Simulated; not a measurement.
# Bi on Zr(0001), fcc start, 2x2 cell: photoemission fingerprints

Aim: how the adsorbate changes the work function, the valence spectrum and the core levels in Bi on Zr(0001), fcc start, 2x2 cell.

Main program and level: unnamed code; DFT, PBE, plane-wave PAW, default files, scalar-relativistic.

## Step 1: The structure

The cell holds 4 atoms: 4 Zr. Its edges and angles: a = 3.230 Å, b = 3.230 Å, c = 22.755 Å, α = 90.0°, β = 90.0°, γ = 60.0°. It derives from Zr. Vacuum lies along c.

## Step 2: The clean face

The clean face is the reference for what the added atoms change.

File input.yaml:

```yaml
crystal:
  lattice:
    - [3.23, 0.0, 0.0]
    - [1.615, 2.7972620542, 0.0]
    - [0.0, 0.0, 22.755]
  atoms:
    - { symbol: Zr, position: [0.0, 0.0, 0.670402109] }
    - { symbol: Zr, position: [0.666666667, 0.666666667, 0.556800703] }
    - { symbol: Zr, position: [0.0, 0.0, 0.443199297] }
    - { symbol: Zr, position: [0.666666667, 0.666666667, 0.329597891] }
kpoints:
  mp_grid: { grid: [18, 18, 1] }
scf:
  occupations: { method: fermi_dirac, width: 0.05 }
  n_extra_bands: 12
hamiltonian:
  xc: pbe
  pseudopotentials: { kind: paw }
output:
  forces: true
  write_potential: true
  volumetric_format: []
  dos:
    projected: true
    de: 0.05
    e_range: [-30, 12]
    method: { smearing: { sigma: 0.1, scheme: gaussian } }
efield:
  axis: 3
  dipole_correction: true
relax:
  f_tol: 0.03
  max_steps: 50
  constraints: [{ sites: [2, 3] }]
```

Command:

```bash
dft run input.yaml --threads 8 --pin off --max-ram 20480MiB --backend cpu --events-out ev --progress --plain --runs-dir out
```

Numbers of over 12 decimals in the logs are rounded to 6 here.

Output:

```text
scf.n_extra_bands = 12 over 24 filled bands (N_el = 48.0): the run solves 36 bands
Engine: dft, aarch64-unknown-linux-gnu
Pseudopotentials: kind: paw
Pseudopotential: Zr, paw, valence charge 12, recommended cutoff 420 eV (normal), Zr.paw
Functional definition: PBE
  parameter kappa = 0.804
  parameter beta = 0.066725
  exchange = pbe_x(kappa = kappa, mu = beta*pi^2/3)
  correlation = pbe_c(beta = beta)
Crystal: 4 atoms, lattice volume = 205.595 Å³
Basis set: ecut = 420 eV, 4109 PW (Γ), exchange–correlation on 48×48×320 points (8 copies of the dense FFT grid, shifted against one another)
Bands: 36, of which v1, the nominal top of the filled ones, is band 24 counted from 1 (23 counted from 0)
Symmetry: 6 space group operations
k-points: 37 of 324 (time reversal used)
Non-local potential: Zr, projectors of the file, l = 0: 3, l = 1: 2, l = 2: 2, l = 3: 2
PAW form: soft (Blöchl's): semilocal exchange-correlation on the pseudo side does not see the compensation charge
PAW one-centre angular grid: Zr, 590 points (default); XC on 64 Gauss nodes
Initial density: superposition of atomic densities (neutral atoms: chi_scale 0, normalization atom), corrected by the library's trained network
Initial wavefunctions: pseudopotential atomic-orbital guess
Functional: x = pbe(κ = 0.804, μ = 0.219515), c = pbe(β = 0.066725)
SCF iter   1: F=—  HF=-16733.460048 eV  |F-HF|=—  |Δ(HF+E_count)|=         —  Δρ=5.03e-3  dr2=5.61e-1  ethr=1.77e-3  p=0.000 e·Å  D=6.24e-14 V/Å  ΔV_dip=-0.00 eV  dr2_dipole=1.52e-5  V_vac-E_F(+/−)=4.14/4.14 eV  ⟨swp⟩=5.5  Hψ=5623  notcnv=0  defer=12
efield: sawtooth ramp at fractional position 0.9500 (placed from the atoms, in the widest stretch of the axis that holds none; the zero of the levels goes with the place), width 0.1000; the density the first Hamiltonian is built on has a dipole p = 0.000 e·Å; the dipole correction subtracts the counter field D = 6.24e-14 V/Å, which shifts the + side's vacuum level by -0.00 eV against the − side's; the planar-averaged density in the ramp window peaks in size at 7.5e-5 e/Å³
preconditioner: auto → LDOS  [metal: Δε(μ)=0.020 eV  Ē_g=3.546 eV  σ=0.050 eV  W_gap=0.10  n_scr=14 (ndim 8)  ℏωp=10.4 eV  f_vac=0.462  D(μ)=7.38/eV (n_scr^D=72)  β→1.0]
SCF iter   2: F=—  HF=-16733.448030 eV  |F-HF|=—  |Δ(HF+E_count)|=   1.20e-2  Δρ=1.31e-3  dr2=9.06e-3  ethr=1.17e-3  p=0.000 e·Å  D=1.84e-5 V/Å  ΔV_dip=-0.00 eV  dr2_dipole=1.40e-5  V_vac-E_F(+/−)=4.16/4.16 eV  ⟨swp⟩=1.4  Hψ=1648  notcnv=0  defer=34
SCF iter   3: F=—  HF=-16733.448413 eV  |F-HF|=—  |Δ(HF+E_count)|=   3.84e-4  Δρ=4.71e-4  dr2=3.19e-3  ethr=1.89e-5  p=0.000 e·Å  D=2.74e-6 V/Å  ΔV_dip=-0.00 eV  dr2_dipole=2.42e-7  V_vac-E_F(+/−)=4.17/4.17 eV  ⟨swp⟩=2.4  Hψ=1897  notcnv=0  defer=76
SCF iter   4: F=—  HF=-16733.448494 eV  |F-HF|=—  |Δ(HF+E_count)|=   8.05e-5  Δρ=1.88e-4  dr2=2.17e-4  ethr=6.64e-6  p=-0.000 e·Å  D=-2.79e-6 V/Å  ΔV_dip=0.00 eV  dr2_dipole=1.58e-8  V_vac-E_F(+/−)=4.17/4.17 eV  ⟨swp⟩=1.0  Hψ=1254  notcnv=0  defer=76
iter 5 did not close the SCF: its close was put off for the readings that it lacked (scf_convergence_deferred on its scf_iter line)
SCF iter   5: F=-16733.448502 eV  HF=-16733.448500 eV  |F-HF|=1.80e-6  |Δ(HF+E_count)|=   6.88e-6  Δρ=6.21e-5  dr2=1.18e-5  ethr=4.51e-7  p=-0.000 e·Å  D=-1.94e-6 V/Å  ΔV_dip=0.00 eV  dr2_dipole=9.76e-9  V_vac-E_F(+/−)=4.17/4.17 eV  ⟨swp⟩=2.1  Hψ=1652  notcnv=0  defer=76
SCF iter   6: F=-16733.448506 eV  HF=-16733.448506 eV  |F-HF|=3.81e-7  |Δ(HF+E_count)|=   5.38e-6  Δρ=2.08e-5  dr2=1.88e-6  ethr=2.45e-8  p=-0.000 e·Å  D=-9.51e-7 V/Å  ΔV_dip=0.00 eV  dr2_dipole=1.60e-9  V_vac-E_F(+/−)=4.17/4.17 eV  ⟨swp⟩=12.5  Hψ=10855  notcnv=0
WARN: efield: at this solve's end the planar-averaged density reaches 1.23e-5 e/Å³ inside the ramp window [0.9061, 0.0939] (bound 1e-5 e/Å³); the window's nearer edge stands 5.36 Å from this solve's nearest atom along the axis. Its work functions, free energy, forces, stress, dipole, levels and responses can be off, and this figure does not tell by how much. A short vacuum, a low `basis.ecutwfc` or `basis.ecutrho_ratio` and negative occupations (`scf.occupations.method`) can put density there. See the manual's quickstart, § The vacuum guard
SCF 1 converged in 6 iterations: F = -16733.448506 eV  dr2 = 1.88e-6
  greatest PAW one-centre occupation: 0.996 electrons in one spin orbital (limit 2), on the Zr atom at site 3 (counted from 0), in its partial waves of l = 0
relax step   1: F+E_penalty+E_count = -16733.44850620 eV  Δ(F+E_penalty+E_count) = +0.000e0 eV  max|allowed force component| = 6.210e-1 eV/Å  Δτ_max = 0.0000 Å  (6 SCF iters, dr2 threshold 2.25e-5 eV, accepted)
Initial density: handed on by an earlier stage of this run
Initial wavefunctions: those handed on with the density
SCF iter   1: F=—  HF=-16733.588637 eV  |F-HF|=—  |Δ(HF+E_count)|=         —  Δρ=8.11e-3  dr2=1.67e0  ethr=3.10e-3  p=-0.000 e·Å  D=-1.32e-6 V/Å  ΔV_dip=0.00 eV  dr2_dipole=1.89e-1  V_vac-E_F(+/−)=4.16/4.16 eV  ⟨swp⟩=3.8  Hψ=3386  notcnv=0  defer=66
efield: sawtooth ramp at fractional position 0.9500 (handed on by an earlier solve), width 0.1000; the density the first Hamiltonian is built on has a dipole p = -0.000 e·Å; the dipole correction subtracts the counter field D = -1.32e-6 V/Å, which shifts the + side's vacuum level by +0.00 eV against the − side's; the planar-averaged density in the ramp window peaks in size at 1.3e-5 e/Å³
preconditioner: auto → LDOS  [metal: Δε(μ)=0.012 eV  Ē_g=3.621 eV  σ=0.050 eV  W_gap=0.06  n_scr=14 (ndim 8)  ℏωp=10.4 eV  f_vac=0.468  D(μ)=6.92/eV (n_scr^D=58)  β→1.0]
SCF iter   2: F=—  HF=-16733.496097 eV  |F-HF|=—  |Δ(HF+E_count)|=   9.25e-2  Δρ=4.90e-3  dr2=2.39e-1  ethr=3.10e-3  p=0.011 e·Å  D=1.01e-2 V/Å  ΔV_dip=-0.23 eV  dr2_dipole=4.12e-2  V_vac-E_F(+/−)=3.95/4.18 eV  ⟨swp⟩=2.1  Hψ=2208  notcnv=0  defer=74
SCF iter   3: F=—  HF=-16733.477907 eV  |F-HF|=—  |Δ(HF+E_count)|=   1.82e-2  Δρ=1.97e-3  dr2=5.40e-2  ethr=4.98e-4  p=0.005 e·Å  D=4.81e-3 V/Å  ΔV_dip=-0.11 eV  dr2_dipole=9.21e-3  V_vac-E_F(+/−)=4.08/4.19 eV  ⟨swp⟩=2.6  Hψ=2081  notcnv=0  defer=74
SCF iter   4: F=—  HF=-16733.472884 eV  |F-HF|=—  |Δ(HF+E_count)|=   5.02e-3  Δρ=4.36e-4  dr2=5.42e-3  ethr=1.13e-4  p=0.005 e·Å  D=4.41e-3 V/Å  ΔV_dip=-0.10 eV  dr2_dipole=2.12e-3  V_vac-E_F(+/−)=4.09/4.19 eV  ⟨swp⟩=2.3  Hψ=1855  notcnv=0  defer=74
[...]
SCF iter   3: F=—  HF=-16733.493828 eV  |F-HF|=—  |Δ(HF+E_count)|=   3.51e-3  Δρ=7.23e-4  dr2=4.08e-3  ethr=1.16e-4  p=0.001 e·Å  D=1.27e-3 V/Å  ΔV_dip=-0.03 eV  dr2_dipole=1.04e-4  V_vac-E_F(+/−)=4.16/4.19 eV  ⟨swp⟩=2.0  Hψ=1980  notcnv=0  defer=73
SCF iter   4: F=—  HF=-16733.493109 eV  |F-HF|=—  |Δ(HF+E_count)|=   7.20e-4  Δρ=2.02e-4  dr2=1.56e-4  ethr=8.51e-6  p=0.001 e·Å  D=8.64e-4 V/Å  ΔV_dip=-0.02 eV  dr2_dipole=3.19e-5  V_vac-E_F(+/−)=4.17/4.19 eV  ⟨swp⟩=2.1  Hψ=1970  notcnv=0  defer=75
SCF iter   5: F=-16733.493143 eV  HF=-16733.493151 eV  |F-HF|=8.34e-6  |Δ(HF+E_count)|=   4.28e-5  Δρ=6.62e-5  dr2=1.64e-5  ethr=3.68e-8  p=0.001 e·Å  D=6.28e-4 V/Å  ΔV_dip=-0.01 eV  dr2_dipole=1.21e-6  V_vac-E_F(+/−)=4.17/4.18 eV  ⟨swp⟩=14.5  Hψ=11624  notcnv=0
WARN: efield: at this solve's end the planar-averaged density reaches 1.04e-5 e/Å³ inside the ramp window [0.9048, 0.0927] (bound 1e-5 e/Å³); the window's nearer edge stands 5.39 Å from this solve's nearest atom along the axis. Its work functions, free energy, forces, stress, dipole, levels and responses can be off, and this figure does not tell by how much. A short vacuum, a low `basis.ecutwfc` or `basis.ecutrho_ratio` and negative occupations (`scf.occupations.method`) can put density there. See the manual's quickstart, § The vacuum guard
SCF 3 converged in 5 iterations: F = -16733.493143 eV  dr2 = 1.64e-5
relax step   3: F+E_penalty+E_count = -16733.49314299 eV  Δ(F+E_penalty+E_count) = -2.055e-2 eV  max|allowed force component| = 6.888e-2 eV/Å  Δτ_max = 0.0614 Å  (5 SCF iters, dr2 threshold 1.77e-5 eV, accepted)
SCF iter   1: F=—  HF=-16733.494416 eV  |F-HF|=—  |Δ(HF+E_count)|=         —  Δρ=6.57e-4  dr2=1.44e-2  ethr=2.00e-4  p=0.001 e·Å  D=6.28e-4 V/Å  ΔV_dip=-0.01 eV  dr2_dipole=3.05e-3  V_vac-E_F(+/−)=4.17/4.18 eV  ⟨swp⟩=2.2  Hψ=2245  notcnv=0  defer=72
efield: sawtooth ramp at fractional position 0.9488 (handed on by an earlier solve), width 0.1000; the density the first Hamiltonian is built on has a dipole p = 0.001 e·Å; the dipole correction subtracts the counter field D = 6.28e-4 V/Å, which shifts the + side's vacuum level by -0.01 eV against the − side's; the planar-averaged density in the ramp window peaks in size at 1.0e-5 e/Å³
preconditioner: auto → LDOS  [metal: Δε(μ)=0.013 eV  Ē_g=3.573 eV  σ=0.050 eV  W_gap=0.07  n_scr=14 (ndim 8)  ℏωp=10.4 eV  f_vac=0.465  D(μ)=7.40/eV (n_scr^D=72)  β→1.0]
SCF iter   2: F=—  HF=-16733.493859 eV  |F-HF|=—  |Δ(HF+E_count)|=   5.57e-4  Δρ=3.31e-4  dr2=9.55e-4  ethr=3.00e-5  p=0.001 e·Å  D=1.10e-3 V/Å  ΔV_dip=-0.02 eV  dr2_dipole=1.00e-6  V_vac-E_F(+/−)=4.16/4.18 eV  ⟨swp⟩=1.0  Hψ=1628  notcnv=0  defer=72
SCF iter   3: F=—  HF=-16733.493817 eV  |F-HF|=—  |Δ(HF+E_count)|=   4.19e-5  Δρ=1.34e-4  dr2=1.77e-4  ethr=1.99e-6  p=0.001 e·Å  D=8.84e-4 V/Å  ΔV_dip=-0.02 eV  dr2_dipole=2.48e-6  V_vac-E_F(+/−)=4.16/4.18 eV  ⟨swp⟩=2.1  Hψ=1839  notcnv=0  defer=72
SCF iter   4: F=—  HF=-16733.493796 eV  |F-HF|=—  |Δ(HF+E_count)|=   2.17e-5  Δρ=2.85e-5  dr2=8.64e-6  ethr=3.69e-7  p=0.001 e·Å  D=9.43e-4 V/Å  ΔV_dip=-0.02 eV  dr2_dipole=9.20e-7  V_vac-E_F(+/−)=4.16/4.18 eV  ⟨swp⟩=2.2  Hψ=1732  notcnv=0  defer=72
SCF iter   5: F=—  HF=-16733.493673 eV  |F-HF|=—  |Δ(HF+E_count)|=   1.23e-4  Δρ=8.76e-6  dr2=3.06e-7  ethr=1.80e-8  p=0.001 e·Å  D=9.68e-4 V/Å  ΔV_dip=-0.02 eV  dr2_dipole=3.69e-10  V_vac-E_F(+/−)=4.16/4.18 eV  ⟨swp⟩=1.7  Hψ=1507  notcnv=0  defer=72
SCF iter   6: F=-16733.493673 eV  HF=-16733.493673 eV  |F-HF|=4.30e-9  |Δ(HF+E_count)|=   9.12e-8  Δρ=2.43e-6  dr2=2.10e-8  ethr=2.08e-10  p=0.001 e·Å  D=9.75e-4 V/Å  ΔV_dip=-0.02 eV  dr2_dipole=1.43e-9  V_vac-E_F(+/−)=4.16/4.18 eV  ⟨swp⟩=12.7  Hψ=9096  notcnv=0
WARN: efield: at this solve's end the planar-averaged density reaches 1.02e-5 e/Å³ inside the ramp window [0.9048, 0.0927] (bound 1e-5 e/Å³); the window's nearer edge stands 5.39 Å from this solve's nearest atom along the axis. Its work functions, free energy, forces, stress, dipole, levels and responses can be off, and this figure does not tell by how much. A short vacuum, a low `basis.ecutwfc` or `basis.ecutrho_ratio` and negative occupations (`scf.occupations.method`) can put density there. See the manual's quickstart, § The vacuum guard
SCF 4 converged in 6 iterations: F = -16733.493673 eV  dr2 = 2.10e-8
relax step   4: F+E_penalty+E_count = -16733.49367284 eV  Δ(F+E_penalty+E_count) = -5.298e-4 eV  max|allowed force component| = 2.473e-2 eV/Å  Δτ_max = 0.0110 Å  (6 SCF iters, accepted)
NSCF: frozen V_eff on 37 k-points
the band table was solved once a step of the walk had ended and its energy, with any forces and stress, was formed, with the checks that follow a solve (6172 applications of the Hamiltonian). They found nothing against the state; the energy, forces and stress were not computed again (output.eigenvalues in the input reference)
WARN: The output density's exchange-correlation potential varies sharply where the density is thin. Do not read a vacuum level from v_tot or v_xc, or from such a field of the output density. On a cell that repeats whose density bears no net charge and no dipole along the vacuum's axis use v_es (v_loc + v_h of the components); under efield.dipole_correction with no amplitude use v_es + v_field, which holds any externa [...]
SCF converged after 6 iterations
Free energy (F): -16733.493673 eV
Harris-Foulkes:  -16733.493673 eV  (|F-HF|=4.30e-9)
Internal energy: -16733.434026 eV  (E = F + TS)
E sigma→0 (E₀):  -16733.463850 eV
Entropy (-TS):   -0.059646 eV (-14.912 meV/atom)
Fermi energy:    4.185520 eV
Dipole field:    D = 0.001025 V/Å  (p = 0.001164 e·Å, saw-weighted, corrected)
Work function:   Φ+ = 4.1589 eV   Φ− = 4.1823 eV
Levels:          The Fermi level and band energies are counted from a zero that moves with the ramp; work functions are not
Vacuum region:   at the solve's end the planar-averaged density reaches 1.02e-5 e/Å³ inside the ramp window [0.9048, 0.0927] (bound 1e-5 e/Å³)
--- Per-component energies (eV) ---
  E_band       = -857.750134
  E_kinetic    = 1325.804277
  E_local      = -29614.384330  (includes V_loc(G=0)·N_el)
  E_nonlocal   = 323.541957
  E_hartree    = 14094.149076
  E_xc         = -642.804206
  E_vxc        = -758.561517  (∫ρ·V_xc dr)
  E_paw        = -11816.647275  (= ΣΔE_a)
  E_vpaw       = -322.451349  (= ΣTr[D̂ρ^β])
  E_aug_tail   = 0.000098  (compensation charges beyond the density's cutoff)
  E_efield     = 0.000001  (sawtooth field / dipole correction)
  E_vefield    = -0.001702  (∫n·V_field dr)
  E_ewald      = 9596.906375
  E_smearing   = -0.059646  (= −TS)
  E_closure    = -0.000000  (closes the sum)
  Σ components = -16733.493673   (vs F -16733.493673, Δ=0.00e0)
--- Forces (eV/Å), atoms counted from 1 ---
  atom   1  Zr     0.00000000     0.00000000     0.00304988
  atom   2  Zr     0.00000000    -0.00000000    -0.02473168
  atom   3  Zr     0.00000000     0.00000000    -0.50665383
  atom   4  Zr    -0.00000000     0.00000000     0.52829805
  max |Σ_I F_I| component: 3.76e-5 eV/Å
--- Band table (eV; the first three rows and the last of 37) ---
  k-point 0: bands = [... 20 lower, 3.9329, 4.2358, 4.7262, 4.8150, 4.9547, 4.9547, 5.0520, 5.0520, ... 8 higher]
  k-point 1: bands = [... 20 lower, 3.8917, 4.2370, 4.6202, 4.6880, 4.9041, 5.0092, 5.0217, 5.1219, ... 8 higher]
  k-point 2: bands = [... 20 lower, 3.7568, 4.1526, 4.3788, 4.4838, 4.6935, 4.8426, 5.1105, 5.2078, ... 8 higher]
  k-point 36: bands = [... 20 lower, 3.1487, 3.3630, 3.4368, 4.2308, 4.2468, 4.2951, 4.3473, 4.4526, ... 8 higher]
--- Relaxed structure (4 steps of the walk, 4 accepted, 0 SCFs on fresh bases) ---
  F+E_penalty+E_count = -16733.49367284 eV   max|allowed force component| = 2.473e-2 eV/Å
  atoms:
    - { symbol: Zr, position: [7.259806923507477e-19, 0, 0.667618] }
    - { symbol: Zr, position: [0.666667, 0.666667, 0.560772] }
    - { symbol: Zr, position: [0.0, 0.0, 0.443199] }
    - { symbol: Zr, position: [0.666667, 0.666667, 0.329598] }
```

Run time: 11 s. Hardware: 8 threads of Arm Neoverse V2, shared host; peak memory 0.8 GiB; 82 s of CPU time.

Step by step:

```csv
step,energy less that of the first step (eV),largest force component (eV/Å)
1,0.0000,0.6210
2,-0.0241,0.5316
3,-0.0446,0.0689
4,-0.0452,0.0247
```

Forces are held to the 6 operations that the run works with; a distortion that breaks them can't arise in this run.

The atoms that moved most (Å):

```csv
atom,dx,dy,dz,length
Zr2,0.000,0.000,0.090,0.090
Zr1,0.000,0.000,-0.063,0.063
```

Final coordinates:

```cif
data_structure
_symmetry_space_group_name_H-M 'P 1'
_symmetry_Int_Tables_number 1
_cell_length_a 3.2300
_cell_length_b 3.2300
_cell_length_c 22.7550
_cell_angle_alpha 90.000
_cell_angle_beta 90.000
_cell_angle_gamma 60.000
_cell_volume 205.59
loop_
_atom_site_label
_atom_site_type_symbol
_atom_site_fract_x
_atom_site_fract_y
_atom_site_fract_z
_atom_site_occupancy
Zr1 Zr 0.00000 0.00000 0.66762 1
Zr2 Zr 0.66667 0.66667 0.56077 1
Zr3 Zr 0.00000 0.00000 0.44320 1
Zr4 Zr 0.66667 0.66667 0.32960 1
```

This step gave:

```
free energy                                    : -16733.4937 eV
energy at zero smearing                        : -16733.4638 eV
smearing term TS                               : 0.05965 eV
Fermi energy                                   : 4.186 eV
symmetry operations                            : 6
zero of energy                                 : Fermi level
share of occupied states in no projected shell : 0.0069 of the occupied states in the window
DOS at the Fermi level                         : 7.377 states/eV/cell
work function, upper face                      : 4.159 eV
work function, lower face                      : 4.181 eV
```

Simulated valence spectra by photon energy, shown to 13 eV, since a deeper line would dwarf them at some energies; the 100 % can be that line's tail at the edge; this run's widths, added to any smearing of the DOS itself: Gaussian 0.1 eV, Lorentzian 0.1 eV plus 0.05 an eV of depth. Intensity against binding energy, zero at the Fermi level; values in % of the maximum within 13 eV:

```
binding energy (eV)  21.2 eV  40.8 eV  1486.7 eV  2150 eV  8047.8 eV
               -1.0     1.31     1.53       1.83     2.05       3.22
               -0.5     2.94     3.23       3.48     3.71       4.93
                0.0     51.8     54.2       51.9     52.0       51.9
                0.5     63.5     66.0       63.5     63.8       65.1
                1.0     88.6     91.0       86.7     86.0       77.4
                1.5     61.4     63.7       60.4     60.2       56.8
                2.0     66.3     66.8       69.0     70.8       91.2
                2.5     46.3     47.7       52.0     55.7       97.8
                3.0     14.7     15.8       21.5     25.5       70.8
                3.5     4.58     5.44       10.0     13.2       47.8
                4.0     1.99     2.70       6.46     9.00       36.3
                4.5     1.04     1.60       4.29     6.08       24.7
                5.0    0.624     1.09       3.04     4.32       16.9
                5.5    0.419    0.772       1.69     2.28       6.73
                6.0    0.313    0.653       1.38     1.83       4.62
                6.5    0.246    0.595       1.29     1.73       4.16
                7.0    0.199    0.561       1.27     1.71       4.03
                7.5    0.165    0.543       1.27     1.72       4.03
                8.0    0.139    0.536       1.29     1.76       4.11
                8.5    0.119    0.536       1.33     1.81       4.24
                9.0    0.103    0.543       1.37     1.89       4.40
                9.5   0.0898    0.555       1.43     1.97       4.60
               10.0   0.0792    0.572       1.50     2.07       4.83
               10.5   0.0704    0.593       1.58     2.18       5.09
               11.0   0.0630    0.618       1.66     2.30       5.38
               11.5        -    0.649       1.76     2.44       5.71
               12.0        -    0.683       1.87     2.59       6.08
               12.5        -    0.723       1.99     2.77       6.49
```

[end of part 1 of 4]

[Logs are printed without paths, hosts, clocks, repeated set-up lines and the standing remarks that a program may print on its own settings, such as how far it seeks lower states.]

[Hosts, paths, dates, database ids (printed as entryN), source tags and the programs' standing remarks are cut or masked in the printed files.]

[Maps of the electrostatic potential energy from the program leave out the sawtooth potential of an applied field or a dipole correction, so their vacuum need not be flat; work functions include it.]
